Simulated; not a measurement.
## Mg2CrCu2, from a guessed structure to a relaxed one

The structure is orthorhombic, space group Immm (No. 71). Conventional cell: a = 4.136 Å, b = 5.124 Å, c = 7.544 Å, α = 90.00°, β = 90.00°, γ = 90.00°. Nearest to Cu lie 2 Cu at 2.36 to 2.76 Å and 2 Cr at 2.49 Å and 6 Mg at 2.66 to 2.81 Å. Nearest to Cr lie 4 Cu at 2.49 Å and 4 Mg at 2.97 Å. Mg has 6 Cu at 2.66 to 2.81 Å and 2 Cr at 2.97 Å and 1 Mg at 3.00 Å nearest. Farther neighbours are not listed.

| Item | Value |
| --- | --- |
| method | DFT, PBEsol, plane-wave PAW, files of the set soft_1, scalar-relativistic, ferromagnetic start, cell and ions relaxed at zero pressure; PAW set soft_1 (and 1 further level or step) |
| program | unnamed code |
| settings of one run | cutoff 420 eV, 9×9×9 k-mesh, Fermi-Dirac occupations, smearing width 0.05 eV, collinear spin, PAW set soft 1, starting moments 0.6 0.6 3 0 0 μB |
| cost | 2 runs, 2 min in all on 4 threads of Intel Xeon at 2.60GHz (Ice Lake), shared host (the runs of this entry) |
| notes | The run is spin-polarised, with a total moment of 3.75 μB a cell (absolute 4.13). Bands cross the Fermi level, so it is a metal or semimetal at this level. |
| space group, relaxed | Immm |
| conventional cell | a = 4.136, b = 5.124, c = 7.544 Å; α = 90.0°, β = 90.0°, γ = 90.0° |
| volume per atom | 15.99 Å³ (guess 14.91) |
| total moment | 3.75 μB in the cell of 5 atoms |

Mg2CrCu2 relaxes to Immm with a = 4.136, b = 5.124 and c = 7.544 Å. The guessed volume was 7 % too small.

[Hosts, paths, dates, database ids (printed as entryN), source tags and the programs' standing remarks are cut or masked in the printed files.]
